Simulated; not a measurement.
**YZnB in the AlB2 type: electron–phonon coupling and resistivity**

Question: is the lattice of YZnB in the AlB2 type stable, and if so, what are its coupling constant and resistivity?

Method: DFT LDA, scalar-relativistic, plane waves, PAW; PAW set soft_1.

This is a report of a sequence of runs, with most program output left out.

The structure was built from a prototype and need not be the compound's stable phase.

## Step 1: Starting point

It takes space group P-6m2 (No. 187, hexagonal). Conventional cell: a = 3.930 Å, b = 3.930 Å, c = 4.127 Å, α = 90.00°, β = 90.00°, γ = 120.00°. Nearest to Y lie 6 B at 3.07 Å and 6 Zn at 3.07 Å. B has 3 Zn at 2.27 Å and 6 Y at 3.07 Å nearest. Zn has 3 B at 2.27 Å and 6 Y at 3.07 Å nearest. Farther neighbours are not listed.

## Step 2: Rough relaxation

The start is far from rest, so a relaxation with loose thresholds does the first part.

input.yaml reads:

```yaml
crystal:
  lattice:
    - [3.93025, 0.0, 0.0]
    - [-1.96512, 3.4037, 0.0]
    - [0.0, 0.0, 4.12676]
  atoms:
    - { symbol: "Y", position: [0.0, 0.0, 0.0] }
    - { symbol: B, position: [0.33333333, 0.66666667, 0.5] }
    - { symbol: Zn, position: [0.66666667, 0.33333333, 0.5] }
kpoints:
  mp_grid: { grid: [6, 6, 6] }
hamiltonian:
  xc: lda
  pseudopotentials: { kind: paw, paw: { folder: soft_1 }, xc_functional: pbe }
scf:
  occupations: { method: gaussian, width: 0.1 }
output:
  forces: true
  stress: true
  eigenvalues: true
relax:
  adjacent_minimum: "off"
  f_tol: 0.05
  max_steps: 80
  cell: { stress_tol: 0.5 }
```

Launch:

```sh
> dft run input.yaml --threads 4 --pin off --max-ram 12288MiB --backend cpu --events-out ev --progress --plain --runs-dir out
```

The job ended after 2.7 s (4 threads of AMD EPYC 9R14 (Zen 4), shared host; peak memory 0.52 GiB).

Step by step:

| step | energy less that of the first step (eV) | largest force component (eV/Å) | pressure (GPa) | volume (Å³) |
| --- | --- | --- | --- | --- |
| 1 | 0.0000 | 0.0000 | -15.42 | 55.21 |
| 2 | -0.5016 | 0.0000 | -4.23 | 47.66 |
| 3 | -0.5300 | 0.0000 | 1.80 | 45.45 |
| 4 | -0.5365 | 0.0000 | -0.07 | 46.06 |
| 5* | -0.5348 | 0.0000 | -0.09 | 46.06 |

Relaxation steps marked * repeat the geometry before them on a plane-wave basis chosen anew for their cell, so energy and pressure can jump there.

The run keeps the 12 symmetry operations that it works with, so distortions that break them were not tested.

| conventional cell, symmetrised | before | after | change |
| --- | --- | --- | --- |
| a (Å) | 3.930 | 3.671 | -6.6 % |
| b (Å) | 3.930 | 3.671 | -6.6 % |
| c (Å) | 4.127 | 3.946 | -4.4 % |
| volume (Å³/atom) | 18.40 | 15.35 | -16.6 % |

Final coordinates:

```cif
data_structure
_symmetry_space_group_name_H-M 'P 1'
_symmetry_Int_Tables_number 1
_cell_length_a 3.6713
_cell_length_b 3.6713
_cell_length_c 3.9462
_cell_angle_alpha 90.000
_cell_angle_beta 90.000
_cell_angle_gamma 120.000
_cell_volume 46.06
loop_
_atom_site_label
_atom_site_type_symbol
_atom_site_fract_x
_atom_site_fract_y
_atom_site_fract_z
_atom_site_occupancy
Y1 Y 0.00000 0.00000 0.00000 1
B2 B 0.33333 0.66667 0.50000 1
Zn3 Zn 0.66667 0.33333 0.50000 1
```

This step gave:

| Quantity | Value |
| --- | --- |
| pressure | -0.09090 GPa |
| volume per atom | 15.35 Å³/atom |
| metallic on mesh | yes |
| gap on the k-mesh | 0 eV |

The largest force is now zero by symmetry and the largest stress component 0.20 GPa.

## Step 3: Relaxation

Lattice constant and positions set the bands and the force constants, so the cell is relaxed first.

input.yaml, the sections that differ from step 2:

```yaml
crystal:
  lattice:
    - [3.6713143679, -2.6966e-06, 0.0]
    - [-1.8356548487, 3.1794528562, 0.0]
    - [0.0, 0.0, 3.9461653375]
  atoms:
    - { symbol: "Y", position: [0.0, 0.0, 0.0] }
    - { symbol: B, position: [0.3333333333, 0.6666666667, 0.5] }
    - { symbol: Zn, position: [0.6666666667, 0.3333333333, 0.5] }
kpoints:
  mp_grid: { grid: [9, 9, 8] }
relax:
  adjacent_minimum: "off"
  f_tol: 0.005
  max_steps: 80
  cell: { stress_tol: 0.05 }
# hamiltonian, scf, output: as in step 2
```

The job ended after 3.6 s (4 threads; peak memory 0.56 GiB; 13 s of CPU time).

Step by step:

| step | energy less that of the first step (eV) | largest force component (eV/Å) | pressure (GPa) | volume (Å³) |
| --- | --- | --- | --- | --- |
| 1 | 0.0000 | 0.0000 | -0.22 | 46.06 |
| 2 | -0.0002 | 0.0000 | 0.70 | 45.67 |
| 3 | -0.0008 | 0.0000 | 0.04 | 45.93 |
| 4 | -0.0007 | 0.0000 | 0.03 | 45.93 |

The log counts 1 steps on a newly chosen plane-wave basis, not all of them marked here; energy and pressure can jump at such steps.

| conventional cell, symmetrised | before | after | change |
| --- | --- | --- | --- |
| a (Å) | 3.671 | 3.677 | +0.2 % |
| b (Å) | 3.671 | 3.677 | +0.2 % |
| c (Å) | 3.946 | 3.923 | -0.6 % |
| volume (Å³/atom) | 15.35 | 15.31 | -0.3 % |

Final coordinates:

```xyz
3
Lattice="3.6771 0.0000 0.0000 -1.8386 3.1845 0.0000 0.0000 0.0000 3.9225" Properties=species:S:1:pos:R:3 pbc="T T T"
Y     0.0000    0.0000    0.0000
B     0.0000    2.1230    1.9613
Zn    1.8386    1.0615    1.9613
```

Numbers from this step:

```yaml
pressure: 0.03456 GPa
volume_per_atom: 15.31 Å³/atom
```

The largest force is now zero by symmetry and the largest stress component 0.042 GPa.

## Step 4: Relaxing tightly for phonons

No force is left; the cell is relaxed once more with another smearing and tight thresholds.

input.yaml, the sections that differ from step 3:

```yaml
crystal:
  lattice:
    - [3.6771160809, -2.7008e-06, 0.0]
    - [-1.8385557015, 3.1844772891, 0.0]
    - [0.0, 0.0, 3.9225390572]
  atoms:
    - { symbol: "Y", position: [0.0, 0.0, 0.0] }
    - { symbol: B, position: [0.3333333333, 0.6666666667, 0.5] }
    - { symbol: Zn, position: [0.6666666667, 0.3333333333, 0.5] }
scf:
  occupations: { method: methfessel_paxton, width: 0.2 }
relax:
  adjacent_minimum: "off"
  f_tol: 0.001
  max_steps: 60
  cell: { stress_tol: 0.01 }
# kpoints, hamiltonian, output: as in step 3
```

Run time: 3.5 s. Hardware: 4 threads; peak memory 0.55 GiB.

Little changed from the start: no atom moved by 0.005 Å and no cell edge by 0.1 %.

This step gave:

```
pressure        : -0.002273 GPa
volume per atom : 15.32 Å³/atom
```

The largest force is now zero by symmetry and the largest stress component 0.0053 GPa, small enough for phonons.

## Step 5: Lattice stability: q 2×2×2, k 6×6×4

Before any scattering is computed, the phonons show whether the structure is a minimum.

input.yaml reads:

```yaml
crystal:
  lattice:
    - [3.6770300176, -2.7007e-06, 0.0]
    - [-1.8385126699, 3.1844027561, 0.0]
    - [0.0, 0.0, 3.924327999]
  atoms:
    - { symbol: "Y", position: [0.0, 0.0, 0.0] }
    - { symbol: B, position: [0.3333333333, 0.6666666667, 0.5] }
    - { symbol: Zn, position: [0.6666666667, 0.3333333333, 0.5] }
kpoints:
  mp_grid: { grid: [6, 6, 4] }
hamiltonian:
  xc: lda
  pseudopotentials: { kind: paw, paw: { folder: soft_1 }, xc_functional: pbe }
scf:
  occupations: { method: methfessel_paxton, width: 0.2 }
output:
  eigenvalues: true
phonons:
  method: dfpt
  qmesh: [2, 2, 2]
  temperatures: { t_max: 1000, t_step: 50 }
  qpath:
    path:
      - [[0.0, 0.0, 0.0], [0.5, 0.0, 0.0], [0.33333333, 0.33333333, 0.0], [0.0, 0.0, 0.0], [0.0, 0.0, 0.5], [0.5, 0.0, 0.5], [0.33333333, 0.33333333, 0.5], [0.0, 0.0, 0.5]]
      - [[0.5, 0.0, 0.5], [0.5, 0.0, 0.0]]
      - [[0.33333333, 0.33333333, 0.5], [0.33333333, 0.33333333, 0.0]]
    npoints: 10
```

Run time: 24 s. Hardware: 4 threads; peak memory 0.67 GiB.

This step gave:

| Quantity | Value |
| --- | --- |
| share of imaginary modes in the plain interpolation between solved wavevectors | 8.00e-4 |
| highest frequency, solved or plainly interpolated | 499.6 cm⁻¹ |

Solved on the 2×2×2 mesh alone; all other wavevectors are interpolated. Phonon branches along the path, in cm⁻¹:

| point | branch 1 | branch 2 | branch 3 | branch 4 | branch 5 | branch 6 | branch 7 | branch 8 | branch 9 |
| --- | --- | --- | --- | --- | --- | --- | --- | --- | --- |
| Γ | 0 | 0 | 0 | 93 | 109 | 109 | 239 | 395 | 395 |
| halfway | 52 | 56 | 106 | 109 | 156 | 179 | 223 | 432 | 441 |
| M | -33 | 86 | 152 | 163 | 184 | 190 | 215 | 469 | 490 |
| halfway | 62 | 104 | 151 | 156 | 180 | 182 | 222 | 475 | 493 |
| K | 113 | 121 | 134 | 151 | 174 | 176 | 229 | 482 | 496 |
| halfway | 59 | 77 | 111 | 112 | 166 | 190 | 217 | 442 | 453 |
| Γ | 0 | 0 | 0 | 93 | 109 | 109 | 239 | 395 | 395 |
| halfway | 78 | 78 | 107 | 123 | 123 | 175 | 246 | 413 | 413 |
| A | 118 | 118 | 126 | 126 | 154 | 171 | 294 | 431 | 431 |
| halfway | 114 | 114 | 121 | 150 | 187 | 208 | 278 | 458 | 460 |
| L | 106 | 110 | 116 | 168 | 202 | 237 | 267 | 485 | 487 |
| halfway | 90 | 96 | 135 | 189 | 202 | 232 | 263 | 484 | 494 |
| H | 79 | 92 | 145 | 203 | 213 | 218 | 258 | 485 | 500 |
| halfway | 104 | 110 | 124 | 165 | 191 | 212 | 274 | 462 | 468 |
| A | 118 | 118 | 126 | 126 | 154 | 171 | 294 | 431 | 431 |
| jump to L | 106 | 110 | 116 | 168 | 202 | 237 | 267 | 485 | 487 |
| halfway | 90 | 97 | 134 | 176 | 180 | 224 | 231 | 478 | 487 |
| M | -33 | 86 | 152 | 163 | 184 | 190 | 215 | 469 | 490 |
| jump to H | 79 | 92 | 145 | 203 | 213 | 218 | 258 | 485 | 500 |
| halfway | 92 | 118 | 131 | 194 | 200 | 205 | 223 | 484 | 498 |
| K | 113 | 121 | 134 | 151 | 174 | 176 | 229 | 482 | 496 |

Lowest modes at the softest wavevector of the mesh. Modes at q = (0.500, 0.500, 0.000), with each element's share of the kinetic energy (negative means imaginary):

| mode | frequency (cm⁻¹) | Y % | B % | Zn % |
| --- | --- | --- | --- | --- |
| 1 | -32.8 | 55 | 41 | 4 |
| 2 | 85.7 | 67 | 2 | 31 |
| 3 | 152.4 | 89 | 0 | 11 |
| 4 | 162.6 | 32 | 20 | 48 |
| 5 | 183.7 | 33 | 7 | 61 |
| 6 | 190.1 | 12 | 40 | 48 |

Displacements in mode 1 (-32.8 cm⁻¹), the largest set to 1, in the home cell:
```
Y1   0.00  0.00  0.41
B2   0.00  0.00 -1.00
Zn3  0.00  0.00  0.13
```

Displacements in mode 4 (162.6 cm⁻¹), the largest set to 1, in the home cell:
```
Y1   0.00  0.00  0.44
B2   0.00  0.00  1.00
Zn3  0.00  0.00 -0.63
```

Among the solved wavevectors the lowest mode, translations apart, is -32.8 cm⁻¹, imaginary.

## Step 6: Lattice stability: q 3×3×2, k 6×6×6

An imaginary mode on so few k-points may come from the sampling, so the phonons are repeated with another q and k mesh.

Edit input.yaml of step 5 so:

```diff
@@ -10,3 +10,3 @@
 kpoints:
-  mp_grid: { grid: [6, 6, 4] }
+  mp_grid: { grid: [6, 6, 6] }
 hamiltonian:
@@ -20,3 +20,3 @@
   method: dfpt
-  qmesh: [2, 2, 2]
+  qmesh: [3, 3, 2]
   temperatures: { t_max: 1000, t_step: 50 }
```

It took 60 s on 4 threads; peak memory 0.76 GiB.

Numbers from this step:

```
zero point energy                                                              : 0.1305 eV/cell
share of imaginary modes in the plain interpolation between solved wavevectors : 0
highest frequency, solved or plainly interpolated                              : 520.3 cm⁻¹
Debye temperature (second moment)                                              : 504 K
```

Solved on the 3×3×2 mesh alone; all other wavevectors are interpolated. The phonon branches at the labelled points (cm⁻¹):

| point | branch 1 | branch 2 | branch 3 | branch 4 | branch 5 | branch 6 | branch 7 | branch 8 | branch 9 |
| --- | --- | --- | --- | --- | --- | --- | --- | --- | --- |
| Γ | 0 | 0 | 0 | 122 | 122 | 148 | 232 | 423 | 423 |
| halfway | 62 | 92 | 120 | 159 | 173 | 193 | 228 | 446 | 459 |
| M | 86 | 121 | 164 | 169 | 186 | 218 | 218 | 472 | 508 |
| halfway | 104 | 122 | 159 | 167 | 189 | 202 | 229 | 472 | 514 |
| K | 119 | 122 | 152 | 173 | 177 | 192 | 238 | 475 | 520 |
| halfway | 83 | 102 | 122 | 173 | 174 | 200 | 223 | 449 | 474 |
| Γ | 0 | 0 | 0 | 122 | 122 | 148 | 232 | 423 | 423 |
| halfway | 77 | 77 | 122 | 130 | 130 | 196 | 253 | 433 | 433 |
| A | 118 | 118 | 129 | 129 | 158 | 204 | 304 | 443 | 443 |
| halfway | 110 | 117 | 141 | 148 | 190 | 211 | 297 | 459 | 466 |
| L | 111 | 113 | 121 | 171 | 205 | 240 | 263 | 483 | 502 |
| halfway | 97 | 104 | 146 | 196 | 201 | 237 | 241 | 489 | 510 |
| H | 93 | 100 | 159 | 199 | 215 | 219 | 229 | 496 | 518 |
| halfway | 102 | 125 | 128 | 171 | 194 | 214 | 288 | 464 | 475 |
| A | 118 | 118 | 129 | 129 | 158 | 204 | 304 | 443 | 443 |
| jump to L | 111 | 113 | 121 | 171 | 205 | 240 | 263 | 483 | 502 |
| halfway | 103 | 109 | 144 | 180 | 189 | 230 | 241 | 477 | 505 |
| M | 86 | 121 | 164 | 169 | 186 | 218 | 218 | 472 | 508 |
| jump to H | 93 | 100 | 159 | 199 | 215 | 219 | 229 | 496 | 518 |
| halfway | 109 | 119 | 138 | 191 | 196 | 213 | 231 | 486 | 519 |
| K | 119 | 122 | 152 | 173 | 177 | 192 | 238 | 475 | 520 |

Lowest modes at the softest wavevector of the mesh. Modes at q = (0.000, 0.333, 0.000), with each element's share of the kinetic energy:

| mode | frequency (cm⁻¹) | Y % | B % | Zn % |
| --- | --- | --- | --- | --- |
| 1 | 75.0 | 69 | 2 | 29 |
| 2 | 108.4 | 65 | 5 | 30 |
| 3 | 145.5 | 83 | 0 | 16 |
| 4 | 173.4 | 31 | 8 | 61 |
| 5 | 174.5 | 32 | 25 | 44 |
| 6 | 207.4 | 16 | 2 | 81 |

Displacements in mode 1 (75.0 cm⁻¹), the largest set to 1, in the home cell (x, y, z of the real part, then of the imaginary part):
```
Y1   1.00  0.00  0.00  0.04  0.00  0.00
B2   0.53  0.00  0.00 -0.01  0.00  0.00
Zn3  0.76  0.00  0.00 -0.05  0.00  0.00
```

Displacements in mode 6 (207.4 cm⁻¹), the largest set to 1, in the home cell (x, y, z of the real part, then of the imaginary part):
```
Y1   0.00  0.07  0.00  0.00  0.38  0.00
B2   0.00 -0.09  0.00  0.00  0.42  0.00
Zn3  0.00  1.00  0.00  0.00  0.01  0.00
```

Among the solved wavevectors the lowest mode, translations apart, is 75 cm⁻¹, so these are real on this k mesh. This mesh lacks the wavevector at which the coarser one was unstable.

## Step 7: Coupling and resistivity: q 3×3×2, k 6×6×6, scattering 12×12×8

Phonons, couplings and the Boltzmann equation in one run.

Edit input.yaml of step 6 so:

```diff
@@ -28 +28,5 @@
     npoints: 10
+  electrical_resistivity:
+    mesh: [12, 12, 8]
+    temperatures: [20.0, 50.0, 77.0, 100.0, 150.0, 200.0, 300.0, 400.0, 600.0, 800.0]
+  superconductivity: { mesh: [12, 12, 8] }
```

It took 5 min on 4 threads; peak memory 4.2 GiB; 19 min of CPU time.

This step gave:

- resistivity at 300 K: 40.38 μΩ cm, mean of the axes
- coupling constant λ: 0.656
- density of states at the Fermi level: 0.8868 states/eV a spin and cell
- log mean phonon energy ħω_log: 21.13 meV
- transport coupling constant λ_tr: 0.7364, 0.7364, 0.7269 (xx, yy, zz)
- Drude plasma energy: 5.158, 5.158, 3.597 eV (xx, yy, zz)
- resistivity times mean free path: 10.35, 10.35, 15.43 × 10⁻¹⁶ Ω m² (xx, yy, zz)
- second-moment phonon energy ħω₂: 28.82 meV

The Eliashberg function α²F has structure finer than the step of the table below, so its rows give means over 2 meV, whole bins alone (the curve runs from 0.254 to 64.9 meV). Peaks (meV: height): α²F 12.5: 0.377, 14.0: 0.354, 21.1: 0.293, 24.7: 0.280, 30.8: 0.306, 54.7: 0.429, 59.8: 0.309; α²F tr 12.5: 0.450, 14.0: 0.490, 17.6: 0.324, 21.1: 0.356, 24.7: 0.333, 56.2: 0.406, 59.8: 0.393.

The Eliashberg function α²F by phonon energy; means over each step:

| phonon energy (meV) | α²F | α²F tr |
| --- | --- | --- |
| 2 | 2.0e-4 | 6.3e-5 |
| 4 | 0.00313 | 0.00115 |
| 6 | 0.0107 | 0.00508 |
| 8 | 0.0277 | 0.0188 |
| 10 | 0.0593 | 0.0509 |
| 12 | 0.240 | 0.275 |
| 14 | 0.316 | 0.420 |
| 16 | 0.138 | 0.170 |
| 18 | 0.230 | 0.275 |
| 20 | 0.140 | 0.157 |
| 22 | 0.229 | 0.269 |
| 24 | 0.253 | 0.294 |
| 26 | 0.215 | 0.256 |
| 28 | 0.250 | 0.260 |
| 30 | 0.295 | 0.270 |
| 32 | 0.211 | 0.192 |
| 34 | 0.122 | 0.106 |
| 36 | 0.0558 | 0.0594 |
| 38 | 0 | 0 |
| 40 | 0 | 0 |
| 42 | 0 | 0 |
| 44 | 0 | 0 |
| 46 | 0 | 0 |
| 48 | 0 | 0 |
| 50 | 0 | 0 |
| 52 | 0 | 0 |
| 54 | 0.184 | 0.158 |
| 56 | 0.322 | 0.380 |
| 58 | 0.234 | 0.309 |
| 60 | 0.270 | 0.341 |
| 62 | 0.162 | 0.188 |

The run reports squared frequencies that differ by up to 41 % between the solve mesh and the fine mesh. Some states were left unconverged by the eigensolver. By its own test the run is not converged in the mesh. λ = 0.656 and 40.4 μΩ cm at 300 K. The run's own test puts 24 % between its two finest meshes on the component of the resistivity at 300 K that moves most, so it is not converged. A coarser mesh gave an imaginary mode at a wavevector that this mesh lacks.

## Step 8: Resistivity: scattering mesh 18×18×12

The next rung changes the scattering mesh, which samples the Fermi surface.

Edit input.yaml of step 7 so:

```diff
@@ -29,4 +29,4 @@
   electrical_resistivity:
-    mesh: [12, 12, 8]
+    mesh: [18, 18, 12]
     temperatures: [20.0, 50.0, 77.0, 100.0, 150.0, 200.0, 300.0, 400.0, 600.0, 800.0]
-  superconductivity: { mesh: [12, 12, 8] }
+  superconductivity: { mesh: [18, 18, 12] }
```

The job ended after 5.9 min (4 threads; peak memory 4.2 GiB; 23 min of CPU time).

Numbers from this step:

| Item | Value |
| --- | --- |
| resistivity at 300 K | 41.07 μΩ cm, mean of the axes |
| coupling constant λ | 0.6498 |
| density of states at the Fermi level | 0.8769 states/eV a spin and cell |
| log mean phonon energy ħω_log | 20.82 meV |
| transport coupling constant λ_tr | 0.7384, 0.7384, 0.7038 (xx, yy, zz) |
| Drude plasma energy | 5.243, 5.243, 3.452 eV (xx, yy, zz) |
| resistivity times mean free path | 10.02, 10.02, 15.83 × 10⁻¹⁶ Ω m² (xx, yy, zz) |
| second-moment phonon energy ħω₂ | 28.61 meV |

The run reports squared frequencies that differ by up to 41 % between the solve mesh and the fine mesh. Some states were left unconverged by the eigensolver. By its own test the run is not converged in the mesh. λ = 0.650 and 41.1 μΩ cm at 300 K, against 0.656 and 40.4 in the run with q 3×3×2, k 6×6×6, scattering 12×12×8 (-0.9 % and +1.7 %). The run's own test puts 5 % between its two finest meshes on the component of the resistivity at 300 K that moves most, more than that change. A coarser mesh gave an imaginary mode at a wavevector that this mesh lacks.

(Continued in part 2 of 2.)

[Logs are printed without paths, hosts, clocks, repeated set-up lines and the standing remarks that a program may print on its own settings, such as how far it seeks lower states.]

[Hosts, paths, dates, database ids (printed as entryN), source tags and the programs' standing remarks are cut or masked in the printed files.]
